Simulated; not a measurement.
## MoSeS monolayer, Janus: vibrational entropy S against temperature, fitted and tested on a withheld row

System: MoSeS monolayer, Janus, 1 Mo, 1 S and 1 Se in the cell. Cell as run: a = 3.203, b = 3.203, c = 30.400 Å, angles 90.0, 90.0, 120.0°, 3 atoms. From the study “MoSeS monolayer, Janus: from the cell to its phonons”.

Method: DFT PBEsol, scalar-relativistic, plane waves, PAW; PAW set soft_1. Settings shared by all rows: cutoff 420 eV, 12×12×1 k-mesh, 6×6×1 q-mesh, fixed occupations, PAW set soft 1. Values taken over the cell's volume include its vacuum. The program's warnings: phonon interpolation lacks quadrupole term. Without the field, the optical modes at Γ span 207 to 442 cm⁻¹. In a sheet or slab the interpolated bending branch near Γ is rough, since the rotational sum rule isn't imposed. The starting cell was built on a prototype and not taken from a measurement. These are harmonic frequencies at zero temperature: anharmonic shifts, linewidths and thermal expansion are left out.

Harmonic thermodynamic functions per atom, from the density of states. Interpolated from a 6×6×1 q mesh.

The table, with one value held back:

```csv
temperature (K),vibrational entropy S (J/mol-atom/K)
0,0.00
100,6.64
200,17.02
300,25.35
400,?
500,37.07
600,41.43
700,45.16
800,48.42
900,51.31
1000,53.90
```

**Question.** Choose a law, fit it, and give the withheld vibrational entropy S (temperature = 400 K).

**Law.** At high temperature the harmonic entropy is S = 3R [ln(T/θ₀) + 1] + b/T², with kθ₀ the geometric mean of ħω, so S − 3R ln T is a straight line in 1/T² (3R = 24.943 J/(mol K), T in K). Only rows from 300 K up are used. In symbols, S − 3R ln T = c0 + c1 (10⁴/T²), with vibrational entropy S in J/mol-atom/K.

**Fit.** Least squares on 7 rows: the means are 0.0338953 for 10⁴/T² and -118.047 for S − 3R ln T; the sums about the means are Sxx = 0.00758787 and Sxy = 0.111009. So c1 = Sxy/Sxx = 14.6298 and c0 = -118.047 − c1 × 0.0338953 = -118.543.

```csv
temperature (K),10⁴/T²,S − 3R ln T,computed,fit,computed − fit
300,0.11111,-116.9217,25.35,25.354,-0.004
500,0.04,-117.9435,37.07,37.056,0.014
600,0.027778,-118.1312,41.43,41.425,0.005
700,0.020408,-118.2462,45.16,45.162,-0.002
800,0.015625,-118.3169,48.42,48.423,-0.003
900,0.012346,-118.3649,51.31,51.312,-0.002
1000,0.01,-118.4029,53.90,53.906,-0.006
```

The intercept is 3R (1 − ln θ₀), so θ₀ = exp(1 − c0/3R) = 315 K, or 219 cm⁻¹.

**Prediction.** At temperature = 400 K, 10⁴/T² = 0.0625, the fit gives S − 3R ln T = -117.6286, so the law predicts 31.819 J/mol-atom/K. The computed value is 31.83 J/mol-atom/K, 0.011 above the prediction (under 0.1 % of it). The row lies between fitted rows, so this is an interpolation.

Cost of the run (DFPT phonons, PBEsol, MoSeS, 3 atoms, k-mesh 12×12×1, cutoff 420 eV, q-mesh 6×6×1): 7.1 min of wall time on 8 threads of Arm Neoverse V1, shared host.

[Logs are printed without paths, hosts, clocks, repeated set-up lines and the standing remarks that a program may print on its own settings, such as how far it seeks lower states.]

[Hosts, paths, dates, database ids (printed as entryN), source tags and the programs' standing remarks are cut or masked in the printed files.]
